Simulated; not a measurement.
**(SrO)2(KF)2 [001] superlattice, started as rocksalt type: phonon inputs changed**

Wanted: the effect of changed and faulty phonon settings on (SrO)2(KF)2 [001] superlattice, started as rocksalt type.

Method: DFT LDA, scalar-relativistic, plane waves, PAW.

The structure was built from a prototype and need not be the compound's stable phase.

## Step 1: The structure

The structure is tetragonal, space group P4/nmm (No. 129). Conventional cell: a = 3.590 Å, b = 3.590 Å, c = 10.306 Å, α = 90.00°, β = 90.00°, γ = 90.00°. Nearest to F lie 5 K at 2.54 to 2.64 Å and 1 Sr at 2.55 Å. Nearest to K lie 5 F at 2.54 to 2.64 Å and 1 O at 2.66 Å. O has 5 Sr at 2.46 to 2.54 Å and 1 K at 2.66 Å nearest. Nearest to Sr lie 5 O at 2.46 to 2.54 Å and 1 F at 2.55 Å. Farther neighbours and most contacts between anions are not listed.

## Step 2: Linear response at the zone centre

The cell comes from relaxations at this level that are not shown. The zone centre is the only wavevector solved here; it holds the modes that light can see, as far as symmetry allows. The response to a homogeneous field gives the Born charges and the dielectric tensor, and its change with displacement the Raman tensors.

input.yaml

```yaml
crystal:
  lattice:
    - [2.5387491958, 2.5387491958, 0.0]
    - [-2.5387491958, 2.5387491958, 0.0]
    - [0.0, 0.0, 10.3063957861]
  atoms:
    - { symbol: F, position: [0.5, 0.5, 0.4933842526] }
    - { symbol: F, position: [1.0, 0.0, 0.7566157474] }
    - { symbol: K, position: [0.0, 0.0, 0.5000320703] }
    - { symbol: K, position: [0.5, 0.5, 0.7499679297] }
    - { symbol: O, position: [0.5, 0.5, 0.0081505324] }
    - { symbol: O, position: [1.0, 0.0, 0.2418494676] }
    - { symbol: Sr, position: [0.0, 0.0, 0.0036035784] }
    - { symbol: Sr, position: [0.5, 0.5, 0.2463964216] }
kpoints:
  mp_grid: { grid: [8, 8, 2] }
hamiltonian:
  xc: lda
scf:
  occupations: { method: fixed }
output:
  eigenvalues: true
phonons:
  method: dfpt
  dielectric: true
  rigid_motions: translations
  raman: true
```

Launch:

```
$ dft run input.yaml --threads 8 --pin off --max-ram 14336MiB --backend cpu --events-out ev --progress --plain --runs-dir out
```

Numbers of over 12 decimals in the logs are rounded to 6 here.

The log of the run:

```text
Engine: dft, aarch64-unknown-linux-gnu
Pseudopotentials: kind: paw
Pseudopotential: F, paw, valence charge 7, recommended cutoff 420 eV (normal), F.paw
Pseudopotential: K, paw, valence charge 9, recommended cutoff 420 eV (normal), K.paw
Pseudopotential: O, paw, valence charge 6, recommended cutoff 420 eV (normal), O.paw
Pseudopotential: Sr, paw, valence charge 10, recommended cutoff 420 eV (normal), Sr.paw
Functional definition: SPW92
  exchange = slater_x
  correlation = pw_c
Crystal: 8 atoms, lattice volume = 132.855 Å³
Basis set: ecut = 420 eV, 2567 PW (Γ), exchange–correlation on 48×48×144 points (8 copies of the dense FFT grid, shifted against one another)
Bands: 40, of which v1, the nominal top of the filled ones, is band 32 counted from 1 (31 counted from 0)
Symmetry: 16 space group operations
k-points: 42 of 128 (irreducible under 2 space group operations, time reversal used)
Non-local potential: F, projectors of the file, l = 0: 2, l = 1: 2, l = 2: 1
Non-local potential: K, projectors of the file, l = 0: 3, l = 1: 2, l = 2: 2
Non-local potential: O, projectors of the file, l = 0: 2, l = 1: 2, l = 2: 1
Non-local potential: Sr, projectors of the file, l = 0: 3, l = 1: 2, l = 2: 2
PAW form: soft (Blöchl's): semilocal exchange-correlation on the pseudo side does not see the compensation charge
PAW frozen core: F, regenerated for the run's functional, and the local potential with it (the file was generated under x = pbe(κ = 0.804, μ = 0.219515), c = pbe(β = 0.066725))
PAW frozen core: K, regenerated for the run's functional, and the local potential with it (the file was generated under x = pbe(κ = 0.804, μ = 0.219515), c = pbe(β = 0.066725))
PAW frozen core: O, regenerated for the run's functional, and the local potential with it (the file was generated under x = pbe(κ = 0.804, μ = 0.219515), c = pbe(β = 0.066725))
PAW frozen core: Sr, regenerated for the run's functional, and the local potential with it (the file was generated under x = pbe(κ = 0.804, μ = 0.219515), c = pbe(β = 0.066725))
PAW one-centre angular grid: F, 110 points (default); XC on 64 Gauss nodes
PAW one-centre angular grid: K, 110 points (default); XC on 64 Gauss nodes
PAW one-centre angular grid: O, 110 points (default); XC on 64 Gauss nodes
PAW one-centre angular grid: Sr, 110 points (default); XC on 64 Gauss nodes
Initial density: superposition of atomic densities (neutral atoms: chi_scale 0, normalization atom), corrected by the library's trained network
Initial wavefunctions: pseudopotential atomic-orbital guess
Functional: x = slater, c = lda
SCF iter   1: F=—  HF=-12591.060349 eV  |F-HF|=—  |Δ(HF+E_count)|=         —  Δρ=1.73e-2  dr2=3.53e-1  ethr=1.77e-3  ⟨swp⟩=5.4  Hψ=6983  notcnv=0  defer=168
preconditioner: auto → Resta (q_TF=auto, 2.416 Å⁻¹)  ε∞=3.5  [insulator: Δε(μ)=3.113 eV  Ē_g=15.334 eV  n_scr=26 (ndim 8)  ℏωp=24.1 eV  f_vac=0.040  ε∞_Penn≈3.5]
SCF iter   2: F=—  HF=-12590.983958 eV  |F-HF|=—  |Δ(HF+E_count)|=   7.64e-2  Δρ=7.54e-3  dr2=3.77e-2  ethr=5.51e-4  ⟨swp⟩=2.2  Hψ=3107  notcnv=0  defer=245
SCF iter   3: F=—  HF=-12590.974755 eV  |F-HF|=—  |Δ(HF+E_count)|=   9.20e-3  Δρ=2.44e-3  dr2=4.99e-3  ethr=5.89e-5  ⟨swp⟩=2.0  Hψ=2683  notcnv=0  defer=252
SCF iter   4: F=—  HF=-12590.973611 eV  |F-HF|=—  |Δ(HF+E_count)|=   1.14e-3  Δρ=1.15e-3  dr2=1.25e-3  ethr=7.79e-6  ⟨swp⟩=3.0  Hψ=2901  notcnv=0  defer=252
SCF iter   5: F=—  HF=-12590.973317 eV  |F-HF|=—  |Δ(HF+E_count)|=   2.94e-4  Δρ=1.87e-4  dr2=3.88e-5  ethr=1.96e-6  ⟨swp⟩=2.0  Hψ=2817  notcnv=0  defer=245
SCF iter   6: F=—  HF=-12590.973334 eV  |F-HF|=—  |Δ(HF+E_count)|=   1.68e-5  Δρ=4.48e-5  dr2=1.48e-6  ethr=6.06e-8  ⟨swp⟩=2.0  Hψ=2603  notcnv=0  defer=138
SCF iter   7: F=—  HF=-12590.973335 eV  |F-HF|=—  |Δ(HF+E_count)|=   7.58e-7  Δρ=6.93e-6  dr2=8.88e-8  ethr=2.31e-9  ⟨swp⟩=3.0  Hψ=3292  notcnv=0  defer=119
SCF iter   8: F=—  HF=-12590.973335 eV  |F-HF|=—  |Δ(HF+E_count)|=   3.46e-8  Δρ=1.60e-6  dr2=4.91e-9  ethr=1.39e-10  ⟨swp⟩=2.0  Hψ=2271  notcnv=0  defer=119
SCF iter   9: F=—  HF=-12590.973335 eV  |F-HF|=—  |Δ(HF+E_count)|=  2.55e-10  Δρ=3.63e-7  dr2=3.29e-10  ethr=7.67e-12  ⟨swp⟩=2.3  Hψ=2523  notcnv=0  defer=119
SCF iter  10: F=-12590.973335 eV  HF=-12590.973335 eV  |F-HF|=5.46e-12  |Δ(HF+E_count)|=  5.64e-11  Δρ=1.24e-7  dr2=1.89e-11  ethr=1.00e-12  ⟨swp⟩=17.4  Hψ=13137  notcnv=0
SCF 1 converged in 10 iterations: F = -12590.973335 eV  dr2 = 1.89e-11
  greatest PAW one-centre occupation: 0.987 electrons in one spin orbital (limit 2), on the Sr atom at site 7 (counted from 0), in its partial waves of l = 0
DFPT response loops at Γ: preconditioner auto → Resta (q_TF=auto, 2.416 Å⁻¹)  ε∞=4.2 (no band partly filled); β = 1.00, the filter's whole step (`scf.mixing.beta` (0.50) is not read by the response loops at its default; to damp them type it under 1.00, their step now; it binds the ground state too); Broyden in place of MSR1
── the response to a field inside a basis, on 8×8×4 k-points: an SCF that follows is theirs, and a resumed run solves both again ──
Bands: 33, of which v1, the nominal top of the filled ones, is band 32 counted from 1 (31 counted from 0)
k-points: 20 of 256
Initial density: handed on by an earlier stage of this run
Initial wavefunctions: pseudopotential atomic-orbital guess (no wavefunctions were taken with the density)
Eigensolver: Dense (20 Hₖ)
SCF iter   1: F=—  HF=-12590.877433 eV  |F-HF|=—  |Δ(HF+E_count)|=         —  Δρ=5.53e-4  dr2=1.19e-4  ethr=1.00e-1
preconditioner: auto → Resta (q_TF=auto, 2.416 Å⁻¹)  ε∞=3.9  [insulator: Δε(μ)=3.649 eV  Ē_g=14.078 eV  n_scr=26 (ndim 8)  ℏωp=24.1 eV  f_vac=0.032  ε∞_Penn≈3.9]
SCF iter   2: F=—  HF=-12590.877423 eV  |F-HF|=—  |Δ(HF+E_count)|=   9.65e-6  Δρ=2.25e-4  dr2=3.58e-5  ethr=1.86e-7
SCF iter   3: F=—  HF=-12590.877423 eV  |F-HF|=—  |Δ(HF+E_count)|=   3.42e-7  Δρ=1.28e-4  dr2=7.28e-6  ethr=5.59e-8
SCF iter   4: F=—  HF=-12590.877423 eV  |F-HF|=—  |Δ(HF+E_count)|=   7.33e-7  Δρ=3.59e-5  dr2=1.24e-6  ethr=1.14e-8
SCF iter   5: F=—  HF=-12590.877423 eV  |F-HF|=—  |Δ(HF+E_count)|=   2.65e-7  Δρ=7.62e-6  dr2=4.75e-8  ethr=1.94e-9
SCF iter   6: F=—  HF=-12590.877423 eV  |F-HF|=—  |Δ(HF+E_count)|=   1.55e-8  Δρ=1.39e-6  dr2=2.18e-9  ethr=7.42e-11
SCF iter   7: F=-12590.877423 eV  HF=-12590.877423 eV  |F-HF|=3.46e-11  |Δ(HF+E_count)|=   1.55e-9  Δρ=2.07e-7  dr2=6.13e-11  ethr=3.41e-12
SCF 1 converged in 7 iterations: F = -12590.877423 eV  dr2 = 6.13e-11
[...]
ASR residual per site (eV/Å²): 3.84e-5 3.84e-5 2.50e-5 2.50e-5 4.26e-5 4.26e-5 1.12e-4 1.12e-4
  Γ frequencies (cm⁻¹): 0.00 0.00 0.00 75.25 75.25 75.53 75.53 113.46 113.46 155.91 164.28 192.68 194.58 211.38 211.38 226.52 226.52 240.43 245.14 245.14 247.74 247.74 362.33 385.76
  ε∞ (high-frequency dielectric tensor):
        3.007802     0.000000     0.000000
        0.000000     3.007802     0.000000
        0.000000     0.000000     2.780894
  ε⁰ (static dielectric tensor: ions relaxed, cell fixed):
       12.081087    -0.000000     0.000000
       -0.000000    12.081087    -0.000000
        0.000000    -0.000000     9.110667
  ε⁰ − ε∞ (ionic part):
        9.073286    -0.000000     0.000000
       -0.000000     9.073286    -0.000000
        0.000000    -0.000000     6.329773
  softest optical mode at Γ: 75.25 cm⁻¹; the repairs (sum rule, projections) moved no ω² at Γ by more than (2.35 cm⁻¹)²
  Born effective charges Z* (e; rows j = field, columns β = displacement):
    site 0:
        -1.15407    0.00000   -0.00000
        -0.00000   -1.15407   -0.00000
         0.00000   -0.00000   -1.50748
    site 1:
        -1.15407    0.00000    0.00000
        -0.00000   -1.15407   -0.00000
         0.00000   -0.00000   -1.50748
    site 2:
         1.15373   -0.00000    0.00000
        -0.00000    1.15373    0.00000
         0.00000   -0.00000    1.35831
    site 3:
         1.15373   -0.00000   -0.00000
         0.00000    1.15373   -0.00000
        -0.00000   -0.00000    1.35831
    site 4:
        -2.47542    0.00000    0.00000
        -0.00000   -2.47542   -0.00000
         0.00000   -0.00000   -1.73706
    site 5:
        -2.47542   -0.00000    0.00000
         0.00000   -2.47542   -0.00000
         0.00000   -0.00000   -1.73706
    site 6:
         2.47576    0.00000    0.00000
         0.00000    2.47576    0.00000
         0.00000    0.00000    1.88622
    site 7:
         2.47576    0.00000    0.00000
         0.00000    2.47576   -0.00000
         0.00000   -0.00000    1.88622
  Z* charge neutrality: 1.104e-2 e pre-enforcement
  solved inside a basis spanned on kpoints, on 8×8×4 k-points: ε∞ is read to err by 1.1e-2, Z* by 1.3e-2 e (field_mesh: kpoints solves on kpoints); Z* is corrected for what the basis lacks
  Raman tensors (in the event stream and the table raman_tensors.tsv): an entry may err by 6.0e-2 Å², one of the second-order susceptibility by 2.7e-19 pm/V (basis, points and sum rule); their sum over the sites missed zero by 4.441e-16 Å² ahead of its enforcement
  optical modes at Γ without the LO–TO term, one row a degenerate level:
      ω (cm⁻¹)  modes    IR ((D/Å)²/amu)  static Raman (Å⁴/amu)  depolarisation
         75.25      2             0.0000                 0.1332           0.750
         75.53      2             0.0640                 0.0000               —
        113.46      2             0.0000                 0.0595           0.750
        155.91      1             0.3388                 0.0000               —
        164.28      1             0.0000                 4.6647           0.002
        192.68      1             0.0000                 0.7753           0.045
        194.58      1            13.1952                 0.0000               —
        211.38      2            46.1025                 0.0000               —
        226.52      2             0.0000                 0.1021           0.750
        240.43      1             0.0000                 2.2036           0.016
        245.14      2             5.2455                 0.0000               —
        247.74      2             0.0000                 0.0459           0.750
        362.33      1             0.0000                 5.7337           0.643
        385.76      1             4.7384                 0.0000               —
  optical modes at Γ + LO–TO along q̂ = [1.0000, 0.0000, 0.0000]:
      ω (cm⁻¹)  modes    IR ((D/Å)²/amu)  static Raman (Å⁴/amu)  depolarisation
         75.25      2             0.0000                 0.1332           0.750
         75.53      1             0.0320                 0.0000               —
         75.78      1             0.0016                 0.0000               —
        113.46      2             0.0000                 0.0595           0.750
        155.91      1             0.3388                 0.0000               —
        164.28      1             0.0000                 4.6647           0.002
        192.68      1             0.0000                 0.7753           0.045
        194.58      1            13.1952                 0.0000               —
        211.38      1            23.0512                 0.0000               —
        226.52      2             0.0000                 0.1021           0.750
        240.43      1             0.0000                 2.2036           0.016
        241.55      1             0.0358                 0.0000               —
        245.14      1             2.6227                 0.0000               —
        247.74      2             0.0000                 0.0459           0.750
        362.33      1             0.0000                 5.7337           0.643
        385.76      1             4.7384                 0.0000               —
        428.48      1            25.6685                 0.0000               —
  optical modes at Γ + LO–TO along q̂ = [0.0000, 1.0000, 0.0000]:
      ω (cm⁻¹)  modes    IR ((D/Å)²/amu)  static Raman (Å⁴/amu)  depolarisation
         75.25      2             0.0000                 0.1332           0.750
         75.53      1             0.0320                 0.0000               —
         75.78      1             0.0016                 0.0000               —
        113.46      2             0.0000                 0.0595           0.750
        155.91      1             0.3388                 0.0000               —
        164.28      1             0.0000                 4.6647           0.002
        192.68      1             0.0000                 0.7753           0.045
        194.58      1            13.1952                 0.0000               —
        211.38      1            23.0512                 0.0000               —
        226.52      2             0.0000                 0.1021           0.750
        240.43      1             0.0000                 2.2036           0.016
        241.55      1             0.0358                 0.0000               —
        245.14      1             2.6227                 0.0000               —
        247.74      2             0.0000                 0.0459           0.750
        362.33      1             0.0000                 5.7337           0.643
        385.76      1             4.7384                 0.0000               —
        428.48      1            25.6685                 0.0000               —
  optical modes at Γ + LO–TO along q̂ = [0.0000, 0.0000, 1.0000]:
      ω (cm⁻¹)  modes    IR ((D/Å)²/amu)  static Raman (Å⁴/amu)  depolarisation
         75.25      2             0.0000                 0.1332           0.750
         75.53      2             0.0640                 0.0000               —
        113.46      2             0.0000                 0.0595           0.750
        156.80      1             0.0069                 0.0000               —
        164.28      1             0.0000                 4.6647           0.002
        192.68      1             0.0000                 0.7753           0.045
        211.38      2            46.1025                 0.0000               —
        226.52      2             0.0000                 0.1021           0.750
        240.43      1             0.0000                 2.2036           0.016
        245.14      2             5.2455                 0.0000               —
        247.74      2             0.0000                 0.0459           0.750
        301.18      1             4.8359                 0.0000               —
        362.33      1             0.0000                 5.7337           0.643
        448.52      1            13.4296                 0.0000               —
[key lines of the parts left out:]
SCF converged after 10 iterations
Free energy (F): -12590.973335 eV
Fermi energy:    6.668729 eV
```

Wall time 2.4 min (8 threads of Arm Neoverse V2, shared host); peak memory 3.1 GiB.

A gap read on the k-mesh alone can miss the band edges.

Numbers from this step:

* gap on the k-mesh: 3.383 eV
* volume per atom: 16.61 Å³
* sum-rule residual before enforcement: 1.12e-4 eV/Å²
* miss of the charge sum rule: 0.01104 e
* estimated error of the dielectric tensor: 0.01135
* estimated error of the Born charges: 0.01281 e
* point group: 4/mmm
* highest optical mode at the zone centre (no LO-TO term): 385.8 cm⁻¹
* lowest optical zone-centre mode: 75.25 cm⁻¹
* mean high-frequency dielectric constant: 2.932
* largest Born charge (third of the trace): 2.279 e
* mean static dielectric constant: 11.09
* top of the zone-centre spectrum with the field: 448.5 cm⁻¹

Without the LO-TO term. Patterns of degenerate modes are one choice out of their space. Modes at Γ, with each element's share of the kinetic energy:

| mode | frequency (cm⁻¹) | symmetry | F % | K % | O % | Sr % |
| --- | --- | --- | --- | --- | --- | --- |
| 1 | 0.0 | acoustic | 12 | 24 | 10 | 54 |
| 2 | 0.0 | acoustic | 12 | 24 | 10 | 54 |
| 3 | 0.0 | acoustic | 12 | 24 | 10 | 54 |
| 4 | 75.2 | Eg | 29 | 59 | 1 | 12 |
| 5 | 75.2 | Eg | 29 | 59 | 1 | 12 |
| 6 | 75.5 | Eu | 20 | 44 | 4 | 32 |
| 7 | 75.5 | Eu | 20 | 44 | 4 | 32 |
| 8 | 113.5 | Eg | 4 | 8 | 5 | 82 |
| 9 | 113.5 | Eg | 4 | 8 | 5 | 82 |
| 10 | 155.9 | A2u | 6 | 60 | 6 | 28 |
| 11 | 164.3 | A1g | 12 | 54 | 2 | 32 |
| 12 | 192.7 | A1g | 3 | 42 | 0 | 54 |
| 13 | 194.6 | A2u | 74 | 13 | 6 | 7 |
| 14 | 211.4 | Eu | 1 | 1 | 85 | 13 |
| 15 | 211.4 | Eu | 1 | 1 | 85 | 13 |
| 16 | 226.5 | Eg | 0 | 0 | 93 | 6 |
| 17 | 226.5 | Eg | 0 | 0 | 93 | 6 |
| 18 | 240.4 | A1g | 76 | 1 | 13 | 10 |
| 19 | 245.1 | Eu | 67 | 31 | 1 | 0 |
| 20 | 245.1 | Eu | 67 | 31 | 1 | 0 |
| 21 | 247.7 | Eg | 67 | 33 | 1 | 0 |
| 22 | 247.7 | Eg | 67 | 33 | 1 | 0 |
| 23 | 362.3 | A1g | 8 | 3 | 84 | 5 |
| 24 | 385.8 | A2u | 8 | 2 | 78 | 11 |

Displacements in mode 5 (75.2 cm⁻¹), the largest set to 1:
```
F1  -1.00 -0.53  0.00
F2   1.00  0.53  0.00
K3  -1.00 -0.53  0.00
K4   1.00  0.53  0.00
O5   0.22  0.12  0.00
O6  -0.22 -0.12  0.00
Sr7  0.30  0.16  0.00
Sr8 -0.30 -0.16  0.00
```

Displacements in mode 16 (226.5 cm⁻¹), the largest set to 1:
```
F1   0.00  0.05  0.00
F2   0.00 -0.05  0.00
K3   0.00 -0.04  0.00
K4   0.00  0.04  0.00
O5   0.00 -1.00  0.00
O6   0.00  1.00  0.00
Sr7  0.00  0.11  0.00
Sr8  0.00 -0.11  0.00
```

Before it was imposed, the acoustic sum rule was missed by 1.1e-4 eV/Å² and the charge sum rule by 0.011 e. Small misses are needed for a sound result but don't prove that mesh and cutoff are converged. The lowest optical mode is real, 75.2 cm⁻¹.

(Part 1 of 2 ends here.)

[Logs are printed without paths, hosts, clocks, repeated set-up lines and the standing remarks that a program may print on its own settings, such as how far it seeks lower states.]

[Hosts, paths, dates, database ids (printed as entryN), source tags and the programs' standing remarks are cut or masked in the printed files.]
